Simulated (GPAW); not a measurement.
Computed results, one entry a study.

```
! title: wurtzite (ZnO)₁₋ₓ(CdO)ₓ at x = 0.875: the O K absorption edge
! method: X-ray absorption from dipole matrix elements to empty bands, plane-wave PAW PBE (and 2 further levels or steps)
! program: GPAW 26.7.0
! settings of one run: absorber element O, edge K, core hole XCH, cutoff 500 eV, 3×3×3 k-mesh, smearing width 0.1 eV, charge keyword -1 e, hole distance 5.778 Å, k mesh spectrum 4×4×4, empty bands 134, core width tabulated 0.1559 eV
! cost: 6 runs, 15 min in all on 4 MPI ranks of Intel Xeon Platinum 8488C (Sapphire Rapids), shared host (the runs of this entry)
! notes: The holes are only 5.8 Å apart, so the shape is probably not converged with cell size; no larger cell was run here. The mesh is coarse (0.27 Å⁻¹ between points), so small maxima may be mesh ripples.
! absorber and edge: O K, atom 2 of the ground-state input (counted from 1)
! surroundings: 1 Zn at 2.00 Å and 3 Cd at 2.21 Å (distorted tetrahedral)
! highest intensity below 16 eV: 4.7 eV above the zero, height 2.80
! photon energy of the zero, with the added terms: 528.6 eV (raw 537.5 eV; uncertain by a few eV)
CELL_PARAMETERS angstrom
7.21750 0.00000 0.00000
0.00000 6.25054 0.00000
0.00000 0.00000 5.77837
ATOMIC_POSITIONS crystal
Cd 0.99896 0.00848 0.99901
O 0.99914 0.33257 0.15194
Zn 0.99919 0.33304 0.49876
O 0.99960 0.02842 0.61207
Cd 0.24245 0.49560 0.99928
O 0.24621 0.83158 0.11602
Cd 0.24245 0.83125 0.50250
O 0.22917 0.48740 0.61044
Cd 0.49931 0.99898 0.00290
O 0.49912 0.33669 0.11651
Cd 0.49890 0.33612 0.50392
O 0.49955 0.99540 0.61518
Cd 0.75575 0.49483 0.99895
O 0.75205 0.83072 0.11654
Cd 0.75654 0.83181 0.50300
O 0.76893 0.48748 0.61033
```

[Logs are printed without paths, hosts, clocks, repeated set-up lines and the standing remarks that a program may print on its own settings, such as how far it seeks lower states.]

[Hosts, paths, dates, database ids (printed as entryN), source tags and the programs' standing remarks are cut or masked in the printed files.]

[Lists of maxima count a maximum above −3 eV only where it reaches 4 % of the highest in the window and stands out from its surroundings by 2 % of it (1.5 % where it reaches 55 %); shoulders and weaker maxima are passed over, and of the rest the first, up to two pre-edge ones and the few strongest are named.]
